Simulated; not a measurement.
# Simulated STM of Ir(111)-(2x1)-Na surface alloy, part 2 of 3

Aim: Tersoff-Hamann images and vacuum spectra of Ir(111)-(2x1)-Na surface alloy.

Plane-wave DFT, PBE, built-in PAW (the session's first sound run).

So far, work function, upper face (eV): step 2 (relaxing the slab) 3.21.

## (3) Band densities for the images

This step: plane-wave DFT, PBE, built-in PAW; Tersoff-Hamann images.

In the Tersoff-Hamann model the current follows the density of the states between the Fermi level and the bias, at the tip's place. That density is a faint tail, so the mesh is dense, empty bands are added and converged tightly, and narrow windows give the spectrum.

input.yaml reads:

```yaml
crystal:
  lattice:
    - [5.4305800795, 0.0, 0.0]
    - [1.3576450199, 2.3515101531, 0.0]
    - [0.0, 0.0, 24.3510751011]
  atoms:
    - { symbol: Ir, position: [0.0, 0.0, 0.3490605636] }
    - { symbol: Ir, position: [0.5, 0.0, 0.3490605636] }
    - { symbol: Ir, position: [0.16666667, 0.33333333, 0.4401047999] }
    - { symbol: Ir, position: [0.66666667, 0.33333333, 0.4401047999] }
    - { symbol: Ir, position: [0.3305644447, 0.6694355553, 0.5307406958] }
    - { symbol: Ir, position: [0.8278711179, 0.6721288821, 0.5318178446] }
    - { symbol: Ir, position: [0.0226146991, -0.0226146991, 0.6184943244] }
    - { symbol: Na, position: [0.5189059517, -0.0189059517, 0.662938516] }
kpoints:
  mp_grid: { grid: [12, 24, 1] }
hamiltonian:
  xc: pbe
scf:
  occupations: { method: fermi_dirac, width: 0.05 }
  convergence: { dr2_threshold: 1.0e-09 }
  n_extra_bands: 18
efield:
  axis: 3
  dipole_correction: true
  ramp_position: 0.97
  ramp_width: 0.06
output:
  band_densities:
    - { e_range: [-0.3, 0] }
    - { e_range: [-1.0, 0] }
    - { e_range: [-2.0, 0] }
    - { e_range: [0, 0.3] }
    - { e_range: [0, 1.0] }
    - { e_range: [0, 2.0] }
    - { e_range: [-2.0, -1.8] }
    - { e_range: [-1.8, -1.6] }
    - { e_range: [-1.6, -1.4] }
    - { e_range: [-1.4, -1.2] }
    - { e_range: [-1.2, -1.0] }
    - { e_range: [-1.0, -0.8] }
    - { e_range: [-0.8, -0.6] }
    - { e_range: [-0.6, -0.4] }
    - { e_range: [-0.4, -0.2] }
    - { e_range: [-0.2, 0.0] }
    - { e_range: [0.0, 0.2] }
    - { e_range: [0.2, 0.4] }
    - { e_range: [0.4, 0.6] }
    - { e_range: [0.6, 0.8] }
    - { e_range: [0.8, 1.0] }
    - { e_range: [1.0, 1.2] }
    - { e_range: [1.2, 1.4] }
    - { e_range: [1.4, 1.6] }
    - { e_range: [1.6, 1.8] }
    - { e_range: [1.8, 2.0] }
  band_residual_tolerance: 0.0001
  dos: { projected: true, e_range: [-5, 4] }
  write_potential: true
  write_density: true
  volumetric_format: npy
```

Run with:

```
$ dft run input.yaml --threads 4 --pin off --max-ram 6144MiB --backend cpu --events-out ev --progress --plain --runs-dir out
```

Numbers of over 12 decimals in the logs are rounded to 6 here.

The log of the run:

```text
[...]
Crystal: 8 atoms, lattice volume = 310.965 Å³
Basis set: ecut = 420 eV, 6111 PW (Γ)
Bands: 82, of which v1, the nominal top of the filled ones, is band 64 counted from 1 (63 counted from 0)
Symmetry: 2 space group operations
[...]
k-points: 85 of 288 (time reversal used)
[...]
SCF iter   1: F=—  HF=-85029.958461 eV  |F-HF|=—  |Δ(HF+E_count)|=         —  Δρ=6.37e-3  dr2=3.05e-1  ethr=1.77e-3  p=0.168 e·Å  D=9.79e-2 V/Å  ΔV_dip=-2.38 eV  dr2_dipole=1.70e-2  V_vac-E_F(+/−)=2.91/5.29 eV  ⟨swp⟩=7.8  Hψ=30226  notcnv=0  defer=251
[...]
SCF iter  11: F=-85029.947823 eV  HF=-85029.947823 eV  |F-HF|=8.73e-11  |Δ(HF+E_count)|=   1.48e-9  Δρ=1.83e-7  dr2=3.60e-10  ethr=1.00e-12  p=0.158 e·Å  D=9.21e-2 V/Å  ΔV_dip=-2.24 eV  dr2_dipole=1.10e-11  V_vac-E_F(+/−)=3.24/5.49 eV  ⟨swp⟩=18.4  Hψ=25804  notcnv=0
SCF 1 converged in 11 iterations: F = -85029.947823 eV  dr2 = 3.60e-10
[...]
NSCF: frozen V_eff on 6 k-points
efield: sawtooth ramp at fractional position 0.9700 (kept from the solve that this one continues, or follows in the run), width 0.0600; the density the first Hamiltonian is built on has a dipole p = 0.158 e·Å; the dipole correction subtracts the counter field D = 9.21e-2 V/Å, which shifts the + side's vacuum level by -2.24 eV against the − side's; the planar-averaged density in the ramp window peaks in size at 6.5e-6 e/Å³
[...]
SCF converged after 11 iterations
Free energy (F): -85029.947823 eV
[...]
Internal energy: -85029.877557 eV  (E = F + TS)
E sigma→0 (E₀):  -85029.912690 eV
Entropy (-TS):   -0.070266 eV (-8.783 meV/atom)
Fermi energy:    5.714780 eV
Dipole field:    D = 0.092118 V/Å  (p = 0.158304 e·Å, saw-weighted, corrected)
Work function:   Φ+ = 3.2426 eV   Φ− = 5.4857 eV
[...]
--- Band table (eV; the first three rows and the last of 85) ---
  k-point 0: bands = [... 60 lower, 5.0851, 5.3877, 5.6272, 5.8448, 5.9280, 6.0713, 6.3906, 6.4182, ... 14 higher]
  k-point 1: bands = [... 60 lower, 5.0940, 5.4071, 5.5093, 5.6585, 5.8924, 6.1612, 6.2425, 6.3896, ... 14 higher]
  k-point 2: bands = [... 60 lower, 5.0237, 5.0901, 5.4146, 5.5299, 5.6408, 6.0078, 6.2328, 6.2718, ... 14 higher]
  k-point 84: bands = [... 60 lower, 5.0932, 5.1021, 6.0012, 6.1299, 6.4847, 6.7534, 7.0521, 8.2556, ... 14 higher]
--- Band densities, each state counted as filled ---
  window                                       electrons  max residual (eV)  cut levels
  e_range: [-0.3, 0]                            2.923611             4.3e-6           0
  e_range: [-1, 0]                              9.187500             4.3e-6           0
  e_range: [-2, 0]                             18.972222             4.3e-6           0
  e_range: [0, 0.3]                             2.687500             4.2e-5           0
  e_range: [0, 1]                               9.430556             4.6e-5           0
  e_range: [0, 2]                              13.472222             4.7e-5           0
  e_range: [-2, -1.8]                           1.756944             3.2e-6           0
  e_range: [-1.8, -1.6]                         2.083333             3.3e-6           0
  e_range: [-1.6, -1.4]                         1.750000             3.0e-6           0
  e_range: [-1.4, -1.2]                         2.180556             3.0e-6           0
  e_range: [-1.2, -1]                           2.013889             3.1e-6           0
  e_range: [-1, -0.8]                           1.826389             3.2e-6           0
  e_range: [-0.8, -0.6]                         2.208333             3.2e-6           0
  e_range: [-0.6, -0.4]                         1.361111             3.0e-6           0
  e_range: [-0.4, -0.2]                         1.715278             3.2e-6           0
  e_range: [-0.2, 0]                            2.076389             4.3e-6           0
  e_range: [0, 0.2]                             1.652778             4.2e-5           0
  e_range: [0.2, 0.4]                           2.048611             3.4e-5           0
  e_range: [0.4, 0.6]                           1.937500             4.6e-5           0
  e_range: [0.6, 0.8]                           1.972222             4.4e-5           0
  e_range: [0.8, 1]                             1.819444             3.2e-5           0
  e_range: [1, 1.2]                             1.305556             4.7e-5           0
  e_range: [1.2, 1.4]                           1.083333             3.6e-5           0
  e_range: [1.4, 1.6]                           0.701389             4.3e-5           0
  e_range: [1.6, 1.8]                           0.562500             3.4e-5           0
  e_range: [1.8, 2]                             0.388889             3.3e-5           0
```

The job ended after 94 s (4 threads of Arm Neoverse V2, shared host; peak memory 2.4 GiB).

Numbers from this step:

```yaml
energy_at_zero_smearing: -85029.9127 eV
work_function_upper_face: 3.243 eV
work_function_lower_face: 5.486 eV
dipole_along_the_normal: 0.1583 e·Å
decay_constant_at_minus_0p3_v: 0.9199 Å⁻¹
decay_constant_at_minus_1_v: 0.9642 Å⁻¹
decay_constant_at_minus_2_v: 0.9854 Å⁻¹
decay_constant_at_plus_0p3_v: 0.8982 Å⁻¹
decay_constant_at_plus_1_v: 0.8759 Å⁻¹
decay_constant_at_plus_2_v: 0.6934 Å⁻¹
step_between_the_vacuum_levels: -2.243 eV
```

Tip height over the top atom over a1 and a2. Constant current at the density 6.326e-06 e/Å^3, sample bias +0.3 V.

Values in Å, 12 rows by 16 columns, each cell a mean:
```
4.488 4.488 4.491 4.494 4.499 4.504 4.508 4.511 4.513 4.513 4.510 4.506 4.500 4.495 4.492 4.489
4.487 4.488 4.491 4.494 4.500 4.504 4.508 4.512 4.514 4.513 4.510 4.506 4.499 4.494 4.490 4.488
4.487 4.488 4.491 4.494 4.500 4.505 4.509 4.512 4.514 4.513 4.510 4.506 4.499 4.494 4.490 4.487
4.485 4.487 4.490 4.494 4.500 4.505 4.509 4.512 4.514 4.513 4.510 4.506 4.499 4.493 4.489 4.486
4.484 4.486 4.489 4.493 4.499 4.505 4.509 4.512 4.514 4.514 4.511 4.507 4.499 4.494 4.489 4.485
4.484 4.486 4.488 4.493 4.499 4.504 4.509 4.512 4.515 4.514 4.512 4.507 4.500 4.494 4.489 4.486
4.484 4.485 4.488 4.492 4.498 4.504 4.508 4.512 4.515 4.515 4.512 4.508 4.501 4.495 4.490 4.486
4.485 4.485 4.488 4.492 4.498 4.503 4.508 4.512 4.514 4.514 4.512 4.508 4.502 4.496 4.491 4.487
4.486 4.486 4.488 4.492 4.498 4.503 4.508 4.512 4.514 4.514 4.512 4.509 4.502 4.497 4.492 4.488
4.487 4.487 4.489 4.492 4.498 4.503 4.508 4.511 4.514 4.513 4.511 4.508 4.502 4.497 4.493 4.489
4.488 4.488 4.489 4.493 4.498 4.503 4.508 4.511 4.513 4.513 4.511 4.507 4.502 4.497 4.493 4.489
4.488 4.488 4.490 4.493 4.498 4.504 4.508 4.511 4.513 4.513 4.510 4.507 4.501 4.497 4.492 4.489
```
Columns: a1 from 0 to 0.95; rows upwards: a2 from 0 to 0.95.

Tip height over the top atom over a1 and a2. Constant current at the density 4.476e-04 e/Å^3, sample bias -1 V.

Ten even steps from '_' (2.966 Å) to '@' (3.030 Å):
```
@@@@@@@@%%**++--::________..::==++##%%@@
@@@@@@@@%%##++--::..______..::==++##%%@@
@@@@@@@@%%##++==::..______..::==++**##%%
@@@@@@@@%%##++==::..______..::--++**##%%
@@@@@@@@%%##**==--..______..::--++**##%%
%%@@@@%%%%##**==--::..____..::--++**##%%
%%%%%%%%%%##**==--::..__....::==++**####
%%%%%%%%####++==--::......::::==++**####
%%%%%%%%##**++==--::......::--==++**####
%%%%%%####**++==--::......::--==++**####
%%%%######**++==--::......::--==++**####
%%%%####**++++--::::......::--==**####%%
%%%%####**++==--::........::--++**####%%
%%%%%%##**++==--::........::--++**##%%%%
@@%%%%##**++==--::..____..::--++**##%%%%
@@@@%%##**++==::....____..::--++**##%%@@
@@@@%%%%##++==::..______..::--++**##%%@@
@@@@@@%%##++==::..________::--==**##%%@@
@@@@@@%%##**==--..________..--==**##%%@@
@@@@@@%%##**++--..________..::==**##%%@@
```
Columns: a1 from 0 to 0.95; rows upwards: a2 from 0 to 0.95.

Tip height over the top atom over a1 and a2. Constant current at the density 2.552e-05 e/Å^3, sample bias -1 V.

Values in Å, 12 rows by 16 columns, each cell a mean:
```
4.515 4.514 4.511 4.506 4.499 4.494 4.489 4.486 4.485 4.487 4.490 4.494 4.500 4.505 4.510 4.514
4.515 4.514 4.511 4.506 4.500 4.494 4.489 4.486 4.485 4.487 4.490 4.493 4.500 4.505 4.510 4.513
4.515 4.514 4.511 4.506 4.500 4.494 4.489 4.486 4.485 4.487 4.490 4.493 4.499 4.505 4.509 4.513
4.514 4.513 4.510 4.506 4.500 4.494 4.490 4.486 4.485 4.487 4.490 4.494 4.499 4.505 4.509 4.512
4.513 4.513 4.510 4.506 4.499 4.494 4.490 4.486 4.485 4.487 4.490 4.494 4.500 4.505 4.509 4.512
4.513 4.512 4.509 4.506 4.499 4.494 4.489 4.486 4.485 4.487 4.490 4.494 4.500 4.505 4.509 4.512
4.513 4.512 4.509 4.505 4.499 4.493 4.489 4.486 4.485 4.487 4.491 4.495 4.501 4.505 4.509 4.512
4.514 4.512 4.509 4.505 4.499 4.493 4.489 4.486 4.485 4.487 4.491 4.495 4.502 4.506 4.510 4.513
4.514 4.513 4.509 4.505 4.499 4.493 4.489 4.486 4.485 4.487 4.491 4.495 4.502 4.507 4.511 4.514
4.515 4.513 4.510 4.505 4.499 4.493 4.489 4.486 4.485 4.487 4.490 4.495 4.502 4.507 4.511 4.514
4.515 4.514 4.510 4.506 4.499 4.493 4.489 4.486 4.485 4.487 4.490 4.494 4.501 4.507 4.511 4.515
4.516 4.514 4.511 4.506 4.499 4.493 4.489 4.486 4.485 4.487 4.490 4.494 4.500 4.506 4.511 4.514
```
Columns: a1 from 0 to 0.95; rows upwards: a2 from 0 to 0.95.

Tip height over the top atom over a1 and a2. Constant current at the density 3.011e-05 e/Å^3, sample bias -2 V.

Ten even steps from '0' (4.493 Å) to '9' (4.508 Å):
```
99976421000001235789
99976431000001235789
99976431000001235789
99976431000001235679
99976431000001235679
99876432000001235678
99876432000002235678
99875432000002235678
99875431000002335678
99875431000012345678
99875421000012345778
99875421000012345778
99875421000012356789
99875421000012356789
99875421000002356789
99875421000002356799
99875421000002356799
99875421000002346799
99975421000002346799
99975421000001245799
```
Columns: a1 from 0 to 0.95; rows upwards: a2 from 0 to 0.95.

Density over a1 and a2. Constant height 4.5 Å over the top atom, sample bias +0.3 V.

Ten even steps from '_' (6.14 × 1e-6 e/Å³) to '@' (6.50 × 1e-6 e/Å³):
```
......::--==++##%%@@@@@@%%%%**++==::::..
......::--==++##%%@@@@@@%%##**++--::....
__....::--==++##%%@@@@@@%%##**++--::....
__....::--==++##%%@@@@@@%%##**++--::..__
____..::--==**##%%@@@@@@@@%%**++--::..__
____..::--==**##%%@@@@@@@@%%**++--::..__
____..::--==**##%%@@@@@@@@%%**++--::..__
______..--==++##%%@@@@@@@@%%**++--::..__
______..--==++##%%@@@@@@@@%%##++--::..__
______..::==++##%%@@@@@@@@%%##++--::..__
______..::==++##%%@@@@@@@@%%##++==::..__
______..::==++##%%@@@@@@@@%%##++==::..__
______..::==++##%%@@@@@@@@%%##**==::..__
______..::==++**%%@@@@@@@@%%##**==--..__
______..::==++**%%@@@@@@@@%%##**==--::..
______..::==++**%%@@@@@@@@%%##**==--::..
____....::==++**%%@@@@@@@@%%##**==--::..
........::==++**%%@@@@@@@@%%##++==--::..
......::--==++**%%@@@@@@@@%%##++==--::..
......::--==++**%%@@@@@@%%%%**++==--::..
```
Columns: a1 from 0 to 0.95; rows upwards: a2 from 0 to 0.95.

The local density of states 4 A over the top atom by energy, zero at the Fermi level; values in e/(Å³ eV):

| energy (eV) | mean over the cell | over Na (atom 8) | over Ir (atom 7) |
| --- | --- | --- | --- |
| -1.90 | 5.1e-6 | 5.0e-6 | 5.0e-6 |
| -1.70 | 9.3e-6 | 1.1e-5 | 7.6e-6 |
| -1.50 | 9.6e-6 | 1.1e-5 | 8.2e-6 |
| -1.30 | 1.8e-5 | 1.9e-5 | 1.6e-5 |
| -1.10 | 2.7e-5 | 2.8e-5 | 2.6e-5 |
| -0.90 | 7.2e-5 | 7.3e-5 | 7.1e-5 |
| -0.70 | 6.1e-5 | 5.9e-5 | 6.4e-5 |
| -0.50 | 4.2e-5 | 3.8e-5 | 4.7e-5 |
| -0.30 | 7.9e-5 | 7.7e-5 | 8.1e-5 |
| -0.10 | 8.5e-5 | 8.1e-5 | 8.9e-5 |
| 0.10 | 5.2e-5 | 5.3e-5 | 5.1e-5 |
| 0.30 | 4.9e-5 | 5.0e-5 | 4.8e-5 |
| 0.50 | 7.7e-5 | 7.8e-5 | 7.7e-5 |
| 0.70 | 8.5e-5 | 9.0e-5 | 8.0e-5 |
| 0.90 | 1.1e-4 | 1.2e-4 | 9.5e-5 |
| 1.10 | 8.6e-5 | 8.5e-5 | 8.8e-5 |
| 1.30 | 1.9e-4 | 2.0e-4 | 1.7e-4 |
| 1.50 | 2.8e-4 | 3.1e-4 | 2.6e-4 |
| 1.70 | 5.3e-4 | 6.1e-4 | 4.6e-4 |
| 1.90 | 5.5e-4 | 6.9e-4 | 4.3e-4 |

States from 0 to 0.3 eV. Planar mean of the window's density against height over the top atom:

| height over the top atom (Å) | planar mean of the window's density (e/Å³) |
| --- | --- |
| 1.50 | 9.9e-4 |
| 1.75 | 6.9e-4 |
| 2.00 | 4.7e-4 |
| 2.25 | 3.2e-4 |
| 2.50 | 2.1e-4 |
| 2.75 | 1.4e-4 |
| 3.00 | 9.1e-5 |
| 3.25 | 5.9e-5 |
| 3.50 | 3.8e-5 |
| 3.75 | 2.5e-5 |
| 4.00 | 1.6e-5 |
| 4.25 | 1.0e-5 |
| 4.50 | 6.3e-6 |
| 4.75 | 4.0e-6 |
| 5.00 | 2.5e-6 |
| 5.25 | 1.6e-6 |
| 5.50 | 9.8e-7 |
| 5.75 | 6.1e-7 |
| 6.00 | 3.8e-7 |
| 6.25 | 2.3e-7 |
| 6.50 | 1.4e-7 |
| 6.75 | 8.9e-8 |

Projected DOS per atom over height of the atomic layer and energy from the Fermi level. Layers: Ir2 Ir2 Ir2 Ir Na from below.

Ten even steps from '_' (0.03 states/eV) to '@' (2.39 states/eV), each cell a mean:
```
__________
__________
________..
________..
..__......
..__....__
::::--::__
==**==--__
++++++==__
++====++__
==--==**__
++--==@@__
**====@@__
++--++%%__
++----%%__
++--::%%__
##====**__
%%****%%__
**==++++__
==++**--__
--==**==__
====++::__
```
Columns: height of the atomic layer (Å) from 8.5 to 16.1 (not evenly spaced); rows upwards: energy from the Fermi level (eV) from -4.97 to 3.92.

Band density in the ca plane at fractional y = 0.000, with atoms of Ir and Na within 0.2 Å of it.

Ten steps, logarithmic in the rise over the least value, from '0' (0.00 Å⁻³) to '9' (0.20 Å⁻³), each cell a mean:
```
78899621222112332378887754321000000000000000
67776423443223554246786543211000000000000000
44443235665335665433554332211000000000000000
33332246765335676532333222211000000000000000
45665334554335665432111111111000000000000000
68888522333223443321100220110000000000000000
88899621221112222221001331010000000000000000
89888511222112233221100220110000000000000000
67776323444224444321111111110000000000000000
44443246665335665422233222211000000000000000
33332246665335676434554433211000000000000000
55665335555235665346876543211000000000000000
78887412333123443368988754321000000000000000
89899621221112221489989864321000000000000000
```
Columns run along c (16.0 Å, from fractional 0.31 to 0.97 of the cell), rows up along a (5.4 Å). Atoms in or near the plane, at fractional coordinates: Ir at (0.35, 0.00), Ir at (0.35, 0.50), Ir at (0.62, 0.02), Na at (0.66, 0.52).

Band density in the ca plane at fractional y = 0.000, with atoms of Ir and Na within 0.2 Å of it.

Values in Å⁻³, 8 rows by 16 columns, each cell a mean:
```
0.25 0.28 0.02 0.03 0.01 0.03 0.08 0.42 0.16 0.03 0.00 0.00 0.00 0.00 0.00 0.00
0.05 0.05 0.06 0.10 0.04 0.12 0.04 0.08 0.04 0.02 0.00 0.00 0.00 0.00 0.00 0.00
0.09 0.08 0.04 0.07 0.04 0.10 0.04 0.01 0.01 0.01 0.00 0.00 0.00 0.00 0.00 0.00
0.27 0.31 0.02 0.02 0.01 0.02 0.02 0.00 0.02 0.00 0.00 0.00 0.00 0.00 0.00 0.00
0.24 0.24 0.02 0.03 0.01 0.03 0.02 0.01 0.01 0.01 0.00 0.00 0.00 0.00 0.00 0.00
0.05 0.04 0.06 0.08 0.04 0.11 0.03 0.03 0.03 0.01 0.00 0.00 0.00 0.00 0.00 0.00
0.10 0.09 0.05 0.07 0.03 0.11 0.04 0.24 0.11 0.02 0.00 0.00 0.00 0.00 0.00 0.00
0.32 0.32 0.02 0.02 0.01 0.03 0.16 0.51 0.30 0.03 0.00 0.00 0.00 0.00 0.00 0.00
```
Columns run along c (16.0 Å, from fractional 0.31 to 0.97 of the cell), rows up along a (5.4 Å). Atoms in or near the plane, at fractional coordinates: Ir at (0.35, 0.00), Ir at (0.35, 0.50), Ir at (0.62, 0.02), Na at (0.66, 0.52).

Band density in the ca plane at fractional y = 0.000, with atoms of Ir and Na within 0.2 Å of it.

Values in units of 1e-1 Å⁻³, 8 rows by 16 columns, each cell a mean:
```
4.8 5.2 0.5 0.7 0.3 0.7 1.4 8.4 2.9 0.4 0.1 0.0 0.0 0.0 0.0 0.0
1.2 1.0 1.3 1.9 0.9 2.4 0.9 2.0 0.9 0.2 0.1 0.0 0.0 0.0 0.0 0.0
2.0 1.8 1.0 1.5 0.8 2.2 0.8 0.3 0.2 0.1 0.0 0.0 0.0 0.0 0.0 0.0
5.4 6.0 0.4 0.4 0.2 0.5 0.3 0.1 0.4 0.1 0.0 0.0 0.0 0.0 0.0 0.0
4.9 5.0 0.4 0.6 0.3 0.8 0.4 0.1 0.2 0.1 0.0 0.0 0.0 0.0 0.0 0.0
1.2 1.0 1.2 1.7 0.9 2.7 0.8 0.7 0.6 0.2 0.1 0.0 0.0 0.0 0.0 0.0
2.0 1.8 0.9 1.5 0.8 2.0 1.0 5.2 2.1 0.3 0.1 0.0 0.0 0.0 0.0 0.0
5.7 6.1 0.4 0.4 0.2 0.5 2.6 9.8 4.8 0.4 0.1 0.0 0.0 0.0 0.0 0.0
```
Columns run along c (16.0 Å, from fractional 0.31 to 0.97 of the cell), rows up along a (5.4 Å). Atoms in or near the plane, at fractional coordinates: Ir at (0.35, 0.00), Ir at (0.35, 0.50), Ir at (0.62, 0.02), Na at (0.66, 0.52).

By hand: a state at energy E under a flat barrier decays with κ = 0.512 √(barrier in eV) Å⁻¹. For the window at +0.3 V the mean barrier is 3.24 − (+0.15) = 3.09 eV, so κ = 0.90 Å⁻¹ for states at the zone centre; the fit gives 0.90 Å⁻¹. The two agree.

Over the biases and setpoints the corrugation runs from 0.016 to 0.34 Å.

(Part 2 of 3 ends here.)

[Logs are printed without paths, hosts, clocks, repeated set-up lines and the standing remarks that a program may print on its own settings, such as how far it seeks lower states.]

[Hosts, paths, dates, database ids (printed as entryN), source tags and the programs' standing remarks are cut or masked in the printed files.]
